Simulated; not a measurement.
## 1 ML Co on Ir(111), fcc site, 1 substrate layers: which magnetic order is lowest

Does 1 ML Co on Ir(111), fcc site, 1 substrate layers prefer parallel or opposed moments?

Program: an electronic-structure code. Level of theory: PBEsol; plane-wave spin-polarised DFT, collinear, PAW, self-consistent single point; PAW set soft_1. Results are calculated unless marked as measured.

## 1. The structure

The cell holds 2 atoms: 1 Ir and 1 Co. Its edges and angles: a = 2.709 Å, b = 2.709 Å, c = 16.083 Å, α = 90.0°, β = 90.0°, γ = 120.0°. pseudomorphic film on a typed substrate lattice, hard-sphere layer spacings, unrelaxed, 14 A of vacuum. Vacuum lies along c.

## 2. Run 1 (ferro +)

The density is converged from the given moments; the state reached depends on that start.

All moments start parallel, the simplest order.

input.yaml

```yaml
crystal:
  lattice:
    - [2.709068, 0.0, 0.0]
    - [-1.354534, 2.346121, 0.0]
    - [0.0, 0.0, 16.082606]
  atoms:
    - { symbol: Ir, position: [0.0, 0.0, 0.435253] }
    - { symbol: Co, position: [0.666667, 0.333333, 0.564747], spin: 2.0 }
magnetization:
  spin_polarized: true
kpoints:
  mp_grid: { grid: [18, 18, 1] }
hamiltonian:
  xc: pbesol
  pseudopotentials: { kind: paw, paw: { folder: soft_1 }, xc_functional: pbe }
scf:
  occupations: { method: fermi_dirac, width: 0.05 }
  lower_state_search: "off"
checkpoint:
  write: ground.run
  compress: false
  write_wavefunctions: false
  write_every: 100000
output:
  write_density: true
  write_potential: true
  elf: true
  volumetric_format: npy
```

Command:

```console
$ dft run input.yaml --threads 4 --pin off --max-ram 8192MiB --backend cpu --events-out ev --progress --plain --runs-dir out
```

Numbers of over 12 decimals in the logs are rounded to 6 here.

The program printed:

```text
Warning: the atoms were moved onto the symmetric positions of the space group found under crystal.symmetry.tolerance 1.0e-5 (fractional; no operation is sought that the atoms, as they stand in a round, miss by more than twice it, and no atom is moved by as much as it), and the run uses the moved positions. Before a round's move an operation carried an atom to 1.35e-6 Å from where it should land, the largest such dist [...]
Engine: dft, aarch64-unknown-linux-gnu
Pseudopotentials: kind: paw
Pseudopotential: Ir, paw, valence charge 17, recommended cutoff 420 eV (normal), soft_1/Ir.paw
Pseudopotential: Co, paw, valence charge 17, recommended cutoff 420 eV (normal), soft_1/Co.paw
Functional definition: PBEsol
  exchange = pbesol_x
  correlation = pbesol_c
Crystal: 2 atoms, lattice volume = 102.218 Å³
Basis set: ecut = 420 eV, 2015 PW (Γ)
Bands: 22, of which v1, the nominal top of the filled ones, is band 17 counted from 1 (16 counted from 0)
Symmetry: 6 space group operations
Space group: P3m1 (ITA 156), of the structure as read, at distance tolerance 4.7e-5 Å
Magnetic group: BNS 156.49 (UNI 1279), of the structure as read, at distance tolerance 4.7e-5 Å
k-points: 37 of 324 (time reversal used)
Non-local potential: Ir, projectors of the file, l = 0: 3, l = 1: 2, l = 2: 2, l = 3: 1
Non-local potential: Co, projectors of the file, l = 0: 3, l = 1: 2, l = 2: 3, l = 3: 1
PAW form: soft (Blöchl's): semilocal exchange-correlation on the pseudo side does not see the compensation charge
PAW frozen core: Ir, regenerated for the run's functional, and the local potential with it (the file was generated under x = pbe(κ = 0.804, μ = 0.219515), c = pbe(β = 0.066725))
PAW frozen core: Co, regenerated for the run's functional, and the local potential with it (the file was generated under x = pbe(κ = 0.804, μ = 0.219515), c = pbe(β = 0.066725))
PAW one-centre angular grid: Ir, 590 points (default); XC on 64 Gauss nodes
PAW one-centre angular grid: Co, 590 points (default); XC on 64 Gauss nodes
Initial density: superposition of atomic densities (neutral atoms: chi_scale 0, normalization atom)
Starting moments: Σ|m| = 2 μB on 1 of 2 sites
Initial wavefunctions: pseudopotential atomic-orbital guess
Functional: x = pbesol(κ = 0.804, μ = 0.123457), c = pbesol(β = 0.046)
SCF iter   1: F=—  HF=-16892.061454 eV  |F-HF|=—  |Δ(HF+E_count)|=         —  Δρ=8.22e-2 (↑2.73e-2 ↓8.22e-2)  dr2=2.15e1  dr2_m=8.11e-1  M=1.326 μB ∫|m|=1.388 μB  β_m=0.30  ethr=3.10e-3  ⟨swp⟩=8.0  Hψ=9021  notcnv=0
preconditioner: auto → LDOS  [metal: Δε(μ)=0.035 eV  Ē_g=6.604 eV  σ=0.050 eV  W_gap=0.17  n_scr=10 (ndim 8)  ℏωp=15.6 eV  f_vac=0.627  D(μ)=4.36/eV (n_scr^D=32)]
spin=Collinear: LDOS preconditioning applied to the charge; magnetization (m = ρ↑ − ρ↓) channel mixes plain (no charge-response kernel on spin).
SCF iter   2: F=—  HF=-16891.634003 eV  |F-HF|=—  |Δ(HF+E_count)|=   4.27e-1  Δρ=6.87e-2 (↑2.97e-2 ↓6.87e-2)  dr2=1.89e1  dr2_m=3.90e-1  M=1.316 μB ∫|m|=1.380 μB  β_m=0.30  ethr=3.10e-3  ⟨swp⟩=3.1  Hψ=3181  notcnv=0  defer=2
SCF iter   3: F=—  HF=-16891.323254 eV  |F-HF|=—  |Δ(HF+E_count)|=   3.11e-1  Δρ=4.06e-2 (↑2.72e-2 ↓4.06e-2)  dr2=1.13e1  dr2_m=4.86e-2  M=1.509 μB ∫|m|=1.570 μB  β_m=0.30  ethr=3.10e-3  ⟨swp⟩=3.5  Hψ=2809  notcnv=0  defer=2
SCF iter   4: F=—  HF=-16891.079289 eV  |F-HF|=—  |Δ(HF+E_count)|=   2.44e-1  Δρ=2.24e-2 (↑2.24e-2 ↓1.53e-2)  dr2=7.30e-1  dr2_m=2.94e-1  M=2.047 μB ∫|m|=2.100 μB  β_m=1.00  ethr=3.10e-3  ⟨swp⟩=2.3  Hψ=2389  notcnv=0  defer=2
SCF iter   5: F=—  HF=-16891.087235 eV  |F-HF|=—  |Δ(HF+E_count)|=   7.95e-3  Δρ=2.04e-2 (↑9.37e-3 ↓2.04e-2)  dr2=2.30e-1  dr2_m=1.89e-1  M=2.387 μB ∫|m|=2.469 μB  β_m=1.00  ethr=2.15e-3  ⟨swp⟩=2.0  Hψ=1921  notcnv=0  defer=2
SCF iter   6: F=—  HF=-16891.071557 eV  |F-HF|=—  |Δ(HF+E_count)|=   1.57e-2  Δρ=5.22e-3 (↑2.67e-3 ↓5.22e-3)  dr2=7.40e-2  dr2_m=5.40e-3  M=2.460 μB ∫|m|=2.561 μB  β_m=1.00  ethr=6.78e-4  ⟨swp⟩=2.7  Hψ=2388  notcnv=0  defer=2
SCF iter   7: F=—  HF=-16891.134814 eV  |F-HF|=—  |Δ(HF+E_count)|=   6.33e-2  Δρ=2.22e-3 (↑1.75e-3 ↓2.22e-3)  dr2=1.65e-2  dr2_m=1.11e-3  M=2.491 μB ∫|m|=2.606 μB  β_m=0.30  ethr=2.18e-4  ⟨swp⟩=2.3  Hψ=2235  notcnv=0  defer=1
Mixer restart at iter 7: flushing history
spin-set hold released at iteration 7 (site moments contracting): the magnetisation degrees of freedom join the quasi-Newton model from the next iteration; the mixer history was flushed
SCF iter   8: F=—  HF=-16891.181654 eV  |F-HF|=—  |Δ(HF+E_count)|=   4.68e-2  Δρ=4.17e-3 (↑1.89e-3 ↓4.17e-3)  dr2=3.85e-2  dr2_m=5.50e-3  M=2.531 μB ∫|m|=2.654 μB  β_m=0.65  ethr=4.86e-5  ⟨swp⟩=2.2  Hψ=2738  notcnv=0  defer=1
SCF iter   9: F=—  HF=-16891.227181 eV  |F-HF|=—  |Δ(HF+E_count)|=   4.55e-2  Δρ=6.11e-3 (↑2.27e-3 ↓6.11e-3)  dr2=7.98e-2  dr2_m=1.20e-2  M=2.599 μB ∫|m|=2.737 μB  β_m=0.82  ethr=4.86e-5  ⟨swp⟩=2.9  Hψ=3326  notcnv=0  defer=1
SCF iter  10: F=—  HF=-16891.231948 eV  |F-HF|=—  |Δ(HF+E_count)|=   4.77e-3  Δρ=1.36e-3 (↑7.02e-4 ↓1.36e-3)  dr2=8.32e-4  dr2_m=8.55e-4  M=2.605 μB ∫|m|=2.763 μB  β_m=0.91  ethr=4.86e-5  ⟨swp⟩=2.5  Hψ=2272  notcnv=0  defer=1
SCF iter  11: F=—  HF=-16891.233135 eV  |F-HF|=—  |Δ(HF+E_count)|=   1.19e-3  Δρ=1.19e-3 (↑8.90e-4 ↓1.19e-3)  dr2=2.93e-3  dr2_m=5.84e-5  M=2.613 μB ∫|m|=2.775 μB  β_m=0.91  ethr=2.45e-6  ⟨swp⟩=3.1  Hψ=3921  notcnv=0  defer=1
SCF iter  12: F=—  HF=-16891.232696 eV  |F-HF|=—  |Δ(HF+E_count)|=   4.39e-4  Δρ=5.83e-4 (↑2.65e-4 ↓5.83e-4)  dr2=3.54e-4  dr2_m=6.85e-5  M=2.607 μB ∫|m|=2.769 μB  β_m=0.90  ethr=2.45e-6  ⟨swp⟩=2.3  Hψ=3234  notcnv=0  defer=1
SCF iter  13: F=—  HF=-16891.232675 eV  |F-HF|=—  |Δ(HF+E_count)|=   2.01e-5  Δρ=2.09e-4 (↑6.12e-5 ↓2.09e-4)  dr2=4.91e-5  dr2_m=1.01e-5  M=2.610 μB ∫|m|=2.773 μB  β_m=0.90  ethr=1.04e-6  ⟨swp⟩=2.1  Hψ=2499  notcnv=0  defer=1
SCF iter  14: F=—  HF=-16891.232672 eV  |F-HF|=—  |Δ(HF+E_count)|=   3.74e-6  Δρ=7.41e-5 (↑7.41e-5 ↓6.22e-5)  dr2=1.13e-5  dr2_m=2.12e-6  M=2.613 μB ∫|m|=2.776 μB  β_m=0.90  ethr=1.44e-7  ⟨swp⟩=2.4  Hψ=2755  notcnv=0  defer=1
SCF iter  15: F=—  HF=-16891.232672 eV  |F-HF|=—  |Δ(HF+E_count)|=   7.57e-7  Δρ=2.80e-5 (↑2.80e-5 ↓2.33e-5)  dr2=4.63e-6  dr2_m=2.45e-7  M=2.614 μB ∫|m|=2.778 μB  β_m=0.72  ethr=3.32e-8  ⟨swp⟩=2.7  Hψ=2811  notcnv=0  defer=1
SCF iter  16: F=—  HF=-16891.232672 eV  |F-HF|=—  |Δ(HF+E_count)|=   6.08e-7  Δρ=1.51e-5 (↑6.69e-6 ↓1.51e-5)  dr2=7.72e-7  dr2_m=3.34e-8  M=2.615 μB ∫|m|=2.778 μB  β_m=0.75  ethr=1.36e-8  ⟨swp⟩=2.0  Hψ=2297  notcnv=0  defer=1
SCF iter  17: F=-16891.232672 eV  HF=-16891.232672 eV  |F-HF|=3.76e-8  |Δ(HF+E_count)|=   4.49e-9  Δρ=3.69e-6 (↑3.69e-6 ↓3.20e-6)  dr2=4.87e-8  dr2_m=4.03e-9  M=2.615 μB ∫|m|=2.778 μB  ethr=2.94e-10  ⟨swp⟩=3.5  Hψ=5494  notcnv=0
SCF 1 converged in 17 iterations: F = -16891.232672 eV  dr2 = 4.87e-8
  greatest PAW one-centre occupation: 1.002 electrons in one spin orbital (limit 2), on the Co atom at site 1 (counted from 0), in its partial waves of l = 1
WARN: The output density's exchange-correlation potential varies sharply where the density is thin. Do not read a vacuum level from v_tot or v_xc, or from such a field of the output density. On a cell that repeats whose density bears no net charge and no dipole along the vacuum's axis use v_es (v_loc + v_h of the components); under efield.dipole_correction with no amplitude use v_es + v_field, which holds any externa [...]
SCF converged after 17 iterations
Magnetization: 2.6150 μB (18.3075 up, 15.6925 down)
Absolute magnetization: 2.7791 μB (∫|ρ↑−ρ↓|, with the PAW one-centre terms)
Spin contamination: 0.0714 ħ² per cell (⟨S²⟩ above its minimum at these occupations)
Per-site moments (μB) at R_I (Å): [(0.525383, 1.074369), (2.085868, 1.074369)]
Free energy (F): -16891.232672 eV
Harris-Foulkes:  -16891.232672 eV  (|F-HF|=3.76e-8)
Internal energy: -16891.212081 eV  (E = F + TS)
E sigma→0 (E₀):  -16891.222376 eV
Entropy (-TS):   -0.020591 eV (-10.295 meV/atom)
Fermi energy:    1.602423 eV
--- Per-component energies (eV) ---
  E_band       = -1010.622777
  E_kinetic    = 823.966123
  E_local      = -29675.836087  (includes V_loc(G=0)·N_el)
  E_nonlocal   = 630.972747
  E_hartree    = 14207.932613
  E_xc         = -315.555571
  E_vxc        = -367.904500  (∫ρ·V_xc dr)
  E_paw        = -10669.732498  (= ΣΔE_a)
  E_vpaw       = -837.688307  (= ΣTr[D̂ρ^β])
  E_aug_tail   = 0.000324  (compensation charges beyond the density's cutoff)
  E_ewald      = 8106.586499
  E_core_change = 0.453768  (= ΣΔE_core)
  E_smearing   = -0.020591  (= −TS)
  E_closure    = 0.000000  (closes the sum)
  Σ components = -16891.232672   (vs F -16891.232672, Δ=0.00e0)
--- Band table (eV; the first three rows and the last of 74) ---
  k-point 0 ↑: bands = [... 13 lower, -1.0326, -1.0326, -0.2350, -0.2350, -0.1353, 1.7327, 1.7327, 2.2354, ... 1 higher]
  k-point 1 ↑: bands = [... 13 lower, -1.0835, -1.0015, -0.3959, -0.2265, 0.0347, 1.3060, 1.7141, 2.7655, ... 1 higher]
  k-point 2 ↑: bands = [... 13 lower, -1.1248, -0.9103, -0.5830, -0.1756, 0.1300, 0.9837, 1.6615, 3.5266, ... 1 higher]
  k-point 36 ↓: bands = [... 13 lower, 0.6592, 0.7586, 1.8037, 2.1022, 2.3221, 6.7782, 7.5530, 8.4808, ... 1 higher]
```

Elapsed: 6.8 s, on 4 threads of Arm Neoverse V2, shared host; peak memory 0.55 GiB; 26 s of CPU time.

Site moment by atom:

```csv
atom,site moment (μB)
Ir1,0.53
Co2,2.09
```

The run ends ferromagnetic, with moments up to 2.09 μB.

Spin density in the ca plane at fractional y = 0.333, with atoms of Co within 0.2 Å of it.

Ten even steps from '0' (0.0 e/Å³) to '9' (5.0 e/Å³), each cell a mean:
```
00000000000000000000000000000000000000000000
00000000000000000000000045100000000000000000
00000000000000000000000179200000000000000000
00000000000000000000000033100000000000000000
00000000000000000000000000000000000000000000
00000000000000000000000000000000000000000000
00000000000000000000000000000000000000000000
00000000000000000000000000000000000000000000
```
Columns run along c (16.1 Å), rows up along a (2.7 Å). Atoms in or near the plane, at fractional coordinates: Co at (0.56, 0.67).

Valence density in the ca plane at fractional y = 0.333, with atoms of Co within 0.2 Å of it. It is the smooth field of the valence electrons, not physical close to the nuclei.

Ten steps, logarithmic in the rise over the least value, from '0' (0 e/Å³) to '9' (35 e/Å³), each cell a mean:
```
00000000000000000122211245310000000000000000
00000000000000000111111488520000000000000000
00000000000000000111112599620000000000000000
00000000000000000111111478510000000000000000
00000000000000000122211233210000000000000000
00000000000000001233321111100000000000000000
00000000000000001234321111000000000000000000
00000000000000000133321111100000000000000000
```
Columns run along c (16.1 Å), rows up along a (2.7 Å). Atoms in or near the plane, at fractional coordinates: Co at (0.56, 0.67).

ELF in the ca plane at fractional y = 0.333, with atoms of Co within 0.2 Å of it. It is the smooth field of the valence electrons, not physical close to the nuclei.

Ten even steps from '0' (0.00) to '9' (0.70), each cell a mean:
```
00000000000000123444443244321110000000000000
00000000000000124444442478521100000000000000
00000000000000124454432499521100000000000000
00000000000000124444442367421100000000000000
00000000000000123444443233222110000000000000
00000000000000123455544323333210000000000000
00000000000000123456544333444310000000000000
00000000000000123455444222333210000000000000
```
Columns run along c (16.1 Å), rows up along a (2.7 Å). Atoms in or near the plane, at fractional coordinates: Co at (0.56, 0.67).

## 3. Start 2: antiferro q=(0,1/2,0) +−

Wavevectors q are in fractions of the reciprocal vectors of the first cell as typed.

Now an order with opposed moments, at the same cutoff and smearing.

This order needs a doubled cell of 4 atoms.

input.yaml, the sections that differ from step 2:

```yaml
crystal:
  lattice:
    - [2.709068, 0.0, 0.0]
    - [-2.709068, 4.692242, 0.0]
    - [0.0, 0.0, 16.082606]
  atoms:
    - { symbol: Ir, position: [0.0, 0.0, 0.435253] }
    - { symbol: Ir, position: [0.0, 0.5, 0.435253] }
    - { symbol: Co, position: [0.666667, 0.1666665, 0.564747], spin: 2.0 }
    - { symbol: Co, position: [0.666667, 0.6666665, 0.564747], spin: -2.0 }
kpoints:
  mp_grid: { grid: [18, 9, 1] }
# magnetization, hamiltonian, scf, checkpoint: as in step 2
# output: removed
```

The program printed:

```text
[...]
Crystal: 4 atoms, lattice volume = 204.436 Å³
Basis set: ecut = 420 eV, 3991 PW (Γ)
Bands: 44, of which v1, the nominal top of the filled ones, is band 34 counted from 1 (33 counted from 0)
Symmetry: 2 space group operations
[...]
k-points: 50 of 162 (time reversal used)
[...]
Starting moments: Σ|m| = 4 μB on 2 of 4 sites
Starting magnetic order: antiferromagnet; a translation exchanges its spin sublattices: spin-degenerate at every k-point
[...]
SCF iter   1: F=—  HF=-33784.035120 eV  |F-HF|=—  |Δ(HF+E_count)|=         —  Δρ=7.27e-2 (↑7.27e-2 ↓7.27e-2)  dr2=5.60e1  dr2_m=2.97e0  M=0.000 μB ∫|m|=2.088 μB  β_m=0.30  ethr=3.10e-3  ⟨swp⟩=9.4  Hψ=10902  notcnv=0  defer=11
[...]
SCF iter  23: F=-33782.005945 eV  HF=-33782.005945 eV  |F-HF|=3.54e-8  |Δ(HF+E_count)|=   4.93e-8  Δρ=3.60e-6 (↑3.60e-6 ↓3.60e-6)  dr2=6.63e-8  dr2_m=1.15e-8  M=0.000 μB ∫|m|=4.088 μB  ethr=1.47e-10  ⟨swp⟩=2.6  Hψ=7391  notcnv=0
SCF 1 converged in 23 iterations: F = -33782.005945 eV  dr2 = 6.63e-8
[...]
SCF converged after 23 iterations
Magnetization: 0.0000 μB (34.0000 up, 34.0000 down)
Absolute magnetization: 4.0900 μB (∫|ρ↑−ρ↓|, with the PAW one-centre terms)
[...]
Per-site moments (μB) at R_I (Å): [(0.015155, 1.074369), (-0.015155, 1.074369), (1.822238, 1.074369), (-1.822238, 1.074369)]
Free energy (F): -33782.005945 eV
[...]
Internal energy: -33781.932110 eV  (E = F + TS)
E sigma→0 (E₀):  -33781.969027 eV
Entropy (-TS):   -0.073835 eV (-18.459 meV/atom)
Fermi energy:    1.660446 eV
[...]
```

Run time: 15 s. Hardware: 4 threads; peak memory 0.81 GiB; 57 s of CPU time.

Site moment by atom:

```csv
atom,site moment (μB)
Ir1,0.02
Ir2,-0.02
Co3,1.82
Co4,-1.82
```

The run ends antiferromagnetic, with moments up to 1.82 μB, 115 meV an atom above the first run in free energy.

## 4. Energies of the orders

Lowest of the starts tried; no proof of the ground state. Ranking, by row:

```csv
typed order,final state,order kept,energy over the lowest (meV an atom),energy (meV a magnetic atom),largest moment (μB),net moment (μB a cell),atoms
ferro +,ferromagnetic,yes,0,0,2.086,2.615,2
"antiferro q=(0,1/2,0) +-",antiferromagnetic,yes,114.8,229.7,1.822,0,4
```

## 5. What came out

| Quantity | Value |
| --- | --- |
| lowest state found | ferromagnetic (typed ferro +) |
| largest site moment in that state | 2.09 μB |
| net moment a cell in that state | 2.62 μB |
| next state | antiferromagnetic, 230 meV a magnetic atom higher |

Of the runs that finished, the ferromagnetic state from the start «ferro +» lies lowest, with moments up to 2.09 μB, 230 meV a magnetic atom below the next, an antiferromagnetic state. The moment on Co2 and its copies runs from 1.82 to 2.09 μB over the orders, a modest change.

Caveats: Only free energies at a smearing of 0.05 eV are compared; with states at the Fermi level the differences shift at zero width. Only the starts of this study were tried, which is no proof of the ground state: further patterns and wavevectors are not in the ranking. The self-consistent state leaves out spin–orbit coupling, though moments sit on 4d or 5d atoms. The program's own search for lower states was off in the run that this rests on.

[Logs and program files are shortened in this print: banners, set-up blocks, solver, clock and traceback lines can be left out without a mark of their own.]

[Logs are printed without paths, hosts, clocks, repeated set-up lines and the standing remarks that a program may print on its own settings, such as how far it seeks lower states.]

[Hosts, paths, dates, database ids (printed as entryN), source tags and the programs' standing remarks are cut or masked in the printed files.]

[Where a cell is said to come from a database of computed structures, the database is the Materials Project.]
